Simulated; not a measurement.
# Fe(100) / 1 layer Pt(100) / Fe(100): resistance against film thickness, part 2 of 3

Aim: what a thin film of another metal adds to the resistance, first Fe(100) / 1 layer Pt(100) / Fe(100).

unnamed code; plane-wave DFT, PBE, PAW files, collinear spin; ballistic transport by layer matching (Landauer), zero bias; PAW set soft_1.

So far. Step 2 (With 1 layer): Transmission over k1 and k2. At 0.0080 eV from the Fermi level, spin down.

### 2. With 1 layer (continued)

Spin density in the ca plane at fractional y = 0.000, with atoms of Fe and Pt within 0.2 Å of it.

Ten even steps from '0' (0.0 e/Å³) to '9' (4.4 e/Å³), each cell a mean:
```
74000004630000157200000000000001662000026510
10000000100000011000000000000000110000001100
00000000000000000000000000000000000000000000
00000000000000000000000000000000000000000000
00000000000000000000000000000000000000000000
00000000000000000000000000000000000000000000
42000002410000024100000000000000331000013300
95100015951000179400000000000002893000038720
```
Columns run along c (16.0 Å, from fractional 0.03 to 0.82 of the cell), rows up along a (2.9 Å). Atoms in or near the plane, at fractional coordinates: Fe at (0.04, 0.00), Fe at (0.18, 0.00), Fe at (0.32, 0.00), Pt at (0.46, 0.00), Fe at (0.61, 0.00), Fe at (0.75, 0.00).

Electrostatic potential energy in the ca plane at fractional y = 0.000, with atoms of Fe and Pt within 0.2 Å of it. With pseudopotentials it is smooth inside the atoms' cores, unlike the true potential.

Ten even steps from '0' (-42 eV) to '9' (20 eV), each cell a mean:
```
01599951015998410269994000289983003799720038
34799984358999743589997312699996336999963469
88999998889999988999999877999999889999998899
99999999999999999999999999999999999999999999
99999999999999999999999989999999999999999999
56899986679999866799998645799998668999976689
12699962126999521379995100489984114899841148
00489940015998300169983000279972002799610028
```
Columns run along c (16.0 Å, from fractional 0.03 to 0.82 of the cell; values clipped at the 3rd and 97th percentile), rows up along a (2.9 Å). Atoms in or near the plane, at fractional coordinates: Fe at (0.04, 0.00), Fe at (0.18, 0.00), Fe at (0.32, 0.00), Pt at (0.46, 0.00), Fe at (0.61, 0.00), Fe at (0.75, 0.00).

Valence density in the ca plane at fractional y = 0.000, with atoms of Fe and Pt within 0.2 Å of it. It is the smooth field of the valence electrons, not physical close to the nuclei.

Values in e/Å³, 5 rows by 16 columns, each cell a mean:
```
 9  0  5  7  0  7  5  0  5  4  0  5  6  0  8  4
 0  0  0  0  0  0  0  0  1  1  0  0  0  0  0  0
 0  0  0  0  0  0  0  0  0  0  0  0  0  0  0  0
 1  0  1  1  0  1  1  0  2  2  0  1  1  0  1  1
14  0  7 11  0 11  7  0  6  5  0  9  9  0 12  6
```
Columns run along c (16.0 Å, from fractional 0.03 to 0.82 of the cell), rows up along a (2.9 Å). Atoms in or near the plane, at fractional coordinates: Fe at (0.04, 0.00), Fe at (0.18, 0.00), Fe at (0.32, 0.00), Pt at (0.46, 0.00), Fe at (0.61, 0.00), Fe at (0.75, 0.00).

The lead's potential steps by 6.2 meV from period to period, small in itself. The program estimates the junction's conductance to 4.2 % from the k-mesh, 0.7 % from the leads' distance from neutral and 3 % from their steps.

By hand: 1/G − 1/G_lead = 1/0.6447 − 1/1.361 = 0.816 fΩ m² with G in 10¹⁵ S/m².

### 3. With 3 layers, k-mesh 13×13×1, film layers 3

The stack now holds 3 film layers; the k-mesh follows the cell, and the energies span -0.27 to 0.27 eV.

System of this step: Fe(100) / 3 layers Pt(100) / Fe(100). The cell holds 16 atoms: 13 Fe and 3 Pt. Its edges and angles: a = 2.866 Å, b = 2.866 Å, c = 24.138 Å, α = 90.0°, β = 90.0°, γ = 90.0°. It derives from Fe and Pt. Regions: lead, 13 atoms (13 Fe); films, 3 atoms (3 Pt). The structure is stacked along c, and the current runs across the ab planes.

Input file input.yaml:

```yaml
crystal:
  lattice:
    - [2.8665, 0.0, 0.0]
    - [0.0, 2.8665, 0.0]
    - [0.0, 0.0, 24.1379646333]
  atoms:
    - { symbol: Fe, position: [0.0, 0.0, 0.0296887087], spin: 3.0 }
    - { symbol: Fe, position: [0.5, 0.5, 0.089066126], spin: 3.0 }
    - { symbol: Fe, position: [0.0, 0.0, 0.1484435434], spin: 3.0 }
    - { symbol: Fe, position: [0.5, 0.5, 0.2078209607], spin: 3.0 }
    - { symbol: Fe, position: [0.0, 0.0, 0.2671983781], spin: 3.0 }
    - { symbol: Fe, position: [0.5, 0.5, 0.3265757954], spin: 3.0 }
    - { symbol: Pt, position: [0.0, 0.0, 0.3942800998] }
    - { symbol: Pt, position: [0.5, 0.5, 0.4703112913] }
    - { symbol: Pt, position: [0.0, 0.0, 0.5463424828] }
    - { symbol: Fe, position: [0.5, 0.5, 0.6140467872], spin: 3.0 }
    - { symbol: Fe, position: [0.0, 0.0, 0.6734242046], spin: 3.0 }
    - { symbol: Fe, position: [0.5, 0.5, 0.7328016219], spin: 3.0 }
    - { symbol: Fe, position: [0.0, 0.0, 0.7921790393], spin: 3.0 }
    - { symbol: Fe, position: [0.5, 0.5, 0.8515564566], spin: 3.0 }
    - { symbol: Fe, position: [0.0, 0.0, 0.910933874], spin: 3.0 }
    - { symbol: Fe, position: [0.5, 0.5, 0.9703112913], spin: 3.0 }
magnetization:
  spin_polarized: true
kpoints:
  mp_grid: { grid: [13, 13, 1] }
hamiltonian:
  xc: pbe
  pseudopotentials: { kind: paw, paw: { folder: soft_1 } }
scf:
  occupations: { method: fermi_dirac, width: 0.1 }
output:
  transmission:
    leads: [[0, 1]]
    kmesh: [26, 26]
    e_range: [-0.27, 0.27]
    de: 0.036
  write_potential: true
  write_density: true
  volumetric_format: npy
```

On the command line:

```bash
$ dft run input.yaml --threads 4 --pin off --max-ram 8192MiB --backend cpu --events-out ev --progress --plain --runs-dir out
```

Numbers of over 12 decimals in the logs are rounded to 6 here.

What it wrote:

```text
[...]
Crystal: 16 atoms, lattice volume = 198.337 Å³
Basis set: ecut = 420 eV, 3877 PW (Γ)
Bands: 181, of which v1, the nominal top of the filled ones, is band 131 counted from 1 (130 counted from 0)
Symmetry: 16 space group operations
[...]
k-points: 28 of 169
[...]
Starting moments: Σ|m| = 39 μB on 13 of 16 sites
[...]
points     : 105, standing for a mesh of 26 x 26
[...]
filled         : 15.3 meV over the level at which it is neutral
    channels       : 1.967456e0 up, 8.668639e-1 down
[...]
slowest decay  : 0.0258 /Å at (0.2692, 0.2308)
  junction   : crystal 0 to crystal 0, -0.00 to 21.27 Å
    transmission   : 1.190325e0 up, 1.441628e-1 down
[...]
resistance     : 6.5843e-4 Ω µm² beyond half of each lead's own
[key lines of the parts left out:]
SCF converged after 22 iterations
Magnetization: 31.0981 μB (146.5491 up, 115.4509 down)
Free energy (F): -95820.886439 eV
Fermi energy:    19.019708 eV
```

The job ended after 8.2 min (4 threads of Intel Xeon Platinum 8259CL at 2.50GHz (Skylake/Cascade Lake), shared host; peak memory 2 GiB; 28 min of CPU time).

Numbers from this step:

* free energy: -95820.8864 eV
* energy at zero smearing: -95820.6226 eV
* Fermi energy: 19.02 eV
* magnetization: 31.10 μB
* absolute magnetization: 32.75 μB
* step of the lead's potential: 6.1 meV
* estimated errors of the lead's conductance: 0, 3, 1.4 % (band edges, k-mesh, distance from neutral)
* lead conductance per cell: 1.439 G₀
* conductance of the junction: 6.42e14 S/m²
* junction conductance per cell: 0.6810 G₀
* estimated errors of the junction's conductance: 0, 0.2, 2.7, 4.3, 2 % (energy step, band edges, k-mesh, leads' steps, distance from neutral)
* area resistance that the stack adds (contact term taken off, spin by spin): 0.6584 fΩ m²

Per spin. Transmission, zone mean against energy, zero at the Fermi level:

```
energy (eV)   T up  T down
     -0.270   1.36   0.333
     -0.234   1.33   0.311
     -0.198   1.32   0.311
     -0.162   1.31   0.281
     -0.126   1.30   0.249
     -0.090   1.30   0.212
     -0.054   1.28   0.176
     -0.018   1.26   0.149
      0.018   1.19   0.144
      0.054   1.08   0.163
      0.090  0.997   0.193
      0.126  0.965   0.213
      0.162  0.941   0.224
      0.198  0.930   0.235
      0.234  0.901   0.206
      0.270  0.892   0.207
```

The conductance of the junction is 6.4e14 S/m², 0.41 % under the 6.4e14 S/m² of the last finished run, within the error estimates, leads' steps apart, of 4.2 and 2.7 %.

### 4. With 5 layers, k-mesh 13×13×1, film layers 5

The stack now holds 5 film layers; the k-mesh follows the cell, and the energies span -0.27 to 0.27 eV.

System of this step: Fe(100) / 5 layers Pt(100) / Fe(100). The cell holds 18 atoms: 13 Fe and 5 Pt. Cell: a = 2.866 Å, b = 2.866 Å, c = 27.808 Å, α = 90.0°, β = 90.0°, γ = 90.0°. It derives from Fe and Pt. Regions: lead, 13 atoms (13 Fe); films, 5 atoms (5 Pt). The structure is stacked along c, and the current runs across the ab planes.

input.yaml, the sections that differ from step 3:

```yaml
crystal:
  lattice:
    - [2.8665, 0.0, 0.0]
    - [0.0, 2.8665, 0.0]
    - [0.0, 0.0, 27.8084410555]
  atoms:
    - { symbol: Fe, position: [0.0, 0.0, 0.025770053], spin: 3.0 }
    - { symbol: Fe, position: [0.5, 0.5, 0.077310159], spin: 3.0 }
    - { symbol: Fe, position: [0.0, 0.0, 0.128850265], spin: 3.0 }
    - { symbol: Fe, position: [0.5, 0.5, 0.180390371], spin: 3.0 }
    - { symbol: Fe, position: [0.0, 0.0, 0.231930477], spin: 3.0 }
    - { symbol: Fe, position: [0.5, 0.5, 0.2834705831], spin: 3.0 }
    - { symbol: Pt, position: [0.0, 0.0, 0.3422384983] }
    - { symbol: Pt, position: [0.5, 0.5, 0.4082342226] }
    - { symbol: Pt, position: [0.0, 0.0, 0.474229947] }
    - { symbol: Pt, position: [0.5, 0.5, 0.5402256714] }
    - { symbol: Pt, position: [0.0, 0.0, 0.6062213957] }
    - { symbol: Fe, position: [0.5, 0.5, 0.6649893109], spin: 3.0 }
    - { symbol: Fe, position: [0.0, 0.0, 0.7165294169], spin: 3.0 }
    - { symbol: Fe, position: [0.5, 0.5, 0.768069523], spin: 3.0 }
    - { symbol: Fe, position: [0.0, 0.0, 0.819609629], spin: 3.0 }
    - { symbol: Fe, position: [0.5, 0.5, 0.871149735], spin: 3.0 }
    - { symbol: Fe, position: [0.0, 0.0, 0.922689841], spin: 3.0 }
    - { symbol: Fe, position: [0.5, 0.5, 0.974229947], spin: 3.0 }
# magnetization, kpoints, hamiltonian, scf, output: as in step 3
```

What it wrote:

```text
[...]
Crystal: 18 atoms, lattice volume = 228.497 Å³
Basis set: ecut = 420 eV, 4465 PW (Γ)
Bands: 203, of which v1, the nominal top of the filled ones, is band 149 counted from 1 (148 counted from 0)
Symmetry: 16 space group operations
[...]
k-points: 28 of 169
[...]
Starting moments: Σ|m| = 39 μB on 13 of 18 sites
[...]
points     : 105, standing for a mesh of 26 x 26
[...]
filled         : 12.4 meV over the level at which it is neutral
    channels       : 1.967456e0 up, 8.905325e-1 down
[...]
slowest decay  : 0.0224 /Å at (0.2692, 0.2308)
  junction   : crystal 0 to crystal 0, -0.00 to 24.94 Å
    transmission   : 9.470350e-1 up, 1.807042e-1 down
[...]
resistance     : 1.0442e-3 Ω µm² beyond half of each lead's own
[key lines of the parts left out:]
SCF converged after 22 iterations
Magnetization: 31.0219 μB (164.5109 up, 133.4891 down)
Free energy (F): -120870.272761 eV
Fermi energy:    19.593232 eV
```

It took 10 min on 4 threads; peak memory 2.5 GiB; 34 min of CPU time.

This step gave:

```
free energy                                                                : -120870.2728 eV
energy at zero smearing                                                    : -120869.9537 eV
Fermi energy                                                               : 19.59 eV
magnetization                                                              : 31.02 μB
absolute magnetization                                                     : 32.82 μB
step of the lead's potential                                               : 7.3 meV
estimated errors of the lead's conductance                                 : 0, 3, 1.2 % (band edges, k-mesh, distance from neutral)
lead conductance per cell                                                  : 1.444 G₀
conductance of the junction                                                : 5.32e14 S/m²
junction conductance per cell                                              : 0.5645 G₀
estimated errors of the junction's conductance                             : 0.4, 0.3, 3.7, 4.8, 0.2 % (energy step, band edges, k-mesh, leads' steps, distance from neutral)
area resistance that the stack adds (contact term taken off, spin by spin) : 1.044 fΩ m²
```

Per spin. The transmission, zone mean by energy, zero at the Fermi level:

```
energy (eV)   T up  T down
     -0.270   1.19   0.232
     -0.234   1.13   0.228
     -0.198   1.06   0.227
     -0.162   1.04   0.209
     -0.126   1.01   0.201
     -0.090  0.994   0.194
     -0.054  0.964   0.179
     -0.018  0.940   0.165
      0.018  0.947   0.181
      0.054  0.938   0.181
      0.090  0.924   0.213
      0.126  0.912   0.225
      0.162  0.908   0.212
      0.198  0.864   0.208
      0.234  0.854   0.193
      0.270  0.831   0.187
```

The conductance of the junction is 5.3e14 S/m², 17 % under the 6.4e14 S/m² of the last finished run.

### 5. With 7 layers, k-mesh 13×13×1, film layers 7

The stack now holds 7 film layers; the k-mesh follows the cell, and the energies span -0.27 to 0.27 eV.

System of this step: Fe(100) / 7 layers Pt(100) / Fe(100). The cell holds 20 atoms: 13 Fe and 7 Pt. Cell: a = 2.866 Å, b = 2.866 Å, c = 31.479 Å, α = 90.0°, β = 90.0°, γ = 90.0°. It derives from Fe and Pt. Regions: lead, 13 atoms (13 Fe); films, 7 atoms (7 Pt). The structure is stacked along c, and the current runs across the ab planes.

input.yaml, the sections that differ from step 4:

```yaml
crystal:
  lattice:
    - [2.8665, 0.0, 0.0]
    - [0.0, 2.8665, 0.0]
    - [0.0, 0.0, 31.4789174777]
  atoms:
    - { symbol: Fe, position: [0.0, 0.0, 0.0227652365], spin: 3.0 }
    - { symbol: Fe, position: [0.5, 0.5, 0.0682957094], spin: 3.0 }
    - { symbol: Fe, position: [0.0, 0.0, 0.1138261823], spin: 3.0 }
    - { symbol: Fe, position: [0.5, 0.5, 0.1593566552], spin: 3.0 }
    - { symbol: Fe, position: [0.0, 0.0, 0.2048871282], spin: 3.0 }
    - { symbol: Fe, position: [0.5, 0.5, 0.2504176011], spin: 3.0 }
    - { symbol: Pt, position: [0.0, 0.0, 0.3023331127] }
    - { symbol: Pt, position: [0.5, 0.5, 0.360633663] }
    - { symbol: Pt, position: [0.0, 0.0, 0.4189342133] }
    - { symbol: Pt, position: [0.5, 0.5, 0.4772347635] }
    - { symbol: Pt, position: [0.0, 0.0, 0.5355353138] }
    - { symbol: Pt, position: [0.5, 0.5, 0.5938358641] }
    - { symbol: Pt, position: [0.0, 0.0, 0.6521364144] }
    - { symbol: Fe, position: [0.5, 0.5, 0.704051926], spin: 3.0 }
    - { symbol: Fe, position: [0.0, 0.0, 0.7495823989], spin: 3.0 }
    - { symbol: Fe, position: [0.5, 0.5, 0.7951128718], spin: 3.0 }
    - { symbol: Fe, position: [0.0, 0.0, 0.8406433448], spin: 3.0 }
    - { symbol: Fe, position: [0.5, 0.5, 0.8861738177], spin: 3.0 }
    - { symbol: Fe, position: [0.0, 0.0, 0.9317042906], spin: 3.0 }
    - { symbol: Fe, position: [0.5, 0.5, 0.9772347635], spin: 3.0 }
# magnetization, kpoints, hamiltonian, scf, output: as in step 4
```

What it wrote:

```text
[...]
Crystal: 20 atoms, lattice volume = 258.657 Å³
Basis set: ecut = 420 eV, 5045 PW (Γ)
Bands: 224, of which v1, the nominal top of the filled ones, is band 167 counted from 1 (166 counted from 0)
Symmetry: 16 space group operations
[...]
k-points: 28 of 169
[...]
Starting moments: Σ|m| = 39 μB on 13 of 20 sites
[...]
points     : 105, standing for a mesh of 26 x 26
[...]
filled         : 14.3 meV over the level at which it is neutral
    channels       : 1.967456e0 up, 8.668639e-1 down
[...]
slowest decay  : 0.0253 /Å at (0.2692, 0.2308)
  junction   : crystal 0 to crystal 0, 0.00 to 28.61 Å
    transmission   : 8.939839e-1 up, 1.791579e-1 down
[...]
resistance     : 1.0655e-3 Ω µm² beyond half of each lead's own
[key lines of the parts left out:]
SCF converged after 23 iterations
Magnetization: 31.1834 μB (182.5917 up, 151.4083 down)
Free energy (F): -145919.667254 eV
Fermi energy:    20.035299 eV
```

Elapsed: 12 min, on 4 threads; peak memory 3 GiB; 40 min of CPU time.

This step gave:

```yaml
free_energy: -145919.6673 eV
energy_at_zero_smearing: -145919.3013 eV
fermi_energy: 20.04 eV
magnetization: 31.18 μB
absolute_magnetization: 32.84 μB
step_of_the_lead_s_potential: 6.9 meV
estimated_errors_of_the_lead_s_conductance: 0, 3, 1.4 % (band edges, k-mesh, distance from neutral)
lead_conductance_per_cell: 1.441 G₀
conductance_of_the_junction: 5.23e14 S/m²
junction_conductance_per_cell: 0.5545 G₀
estimated_errors_of_the_junction_s_conductance: 0.1, 0.2, 4.8, 6.3, 2.2 % (energy step, band edges, k-mesh, leads' steps, distance from neutral)
area_resistance_that_the_stack_adds_contact_term_taken_off_spin_by_spin: 1.066 fΩ m²
```

Per spin. Table of transmission, zone mean by energy, zero at the Fermi level:

```
energy (eV)   T up  T down
     -0.270   1.33   0.237
     -0.234   1.37   0.194
     -0.198   1.37   0.168
     -0.162   1.35   0.157
     -0.126   1.28   0.138
     -0.090   1.17   0.154
     -0.054   1.04   0.163
     -0.018  0.944   0.161
      0.018  0.894   0.179
      0.054  0.864   0.166
      0.090  0.845   0.168
      0.126  0.831   0.195
      0.162  0.829   0.201
      0.198  0.848   0.235
      0.234  0.865   0.213
      0.270  0.826   0.209
```

The conductance of the junction is 5.2e14 S/m², 1.8 % under the 5.3e14 S/m² of the last finished run, within the error estimates, leads' steps apart, of 3.7 and 4.8 %.

### 6. All levels side by side

Times are for 4 threads of Intel Xeon Platinum 8259CL at 2.50GHz (Skylake/Cascade Lake), shared host. The series side by side:

```csv
no.,film layers,"area resistance that the stack adds (contact term taken off, spin by spin) (fΩ m²)",conductance of the junction (S/m²),time,memory (GiB)
1,1,0.7951,6.45e14,18 min,2.4
2,3,0.6584,6.42e14,8.2 min,2.0
3,5,1.044,5.32e14,10 min,2.5
4,7,1.066,5.23e14,12 min,3.0
```

[end of part 2 of 3]

[Logs are printed without paths, hosts, clocks, repeated set-up lines and the standing remarks that a program may print on its own settings, such as how far it seeks lower states.]

[Hosts, paths, dates, database ids (printed as entryN), source tags and the programs' standing remarks are cut or masked in the printed files.]
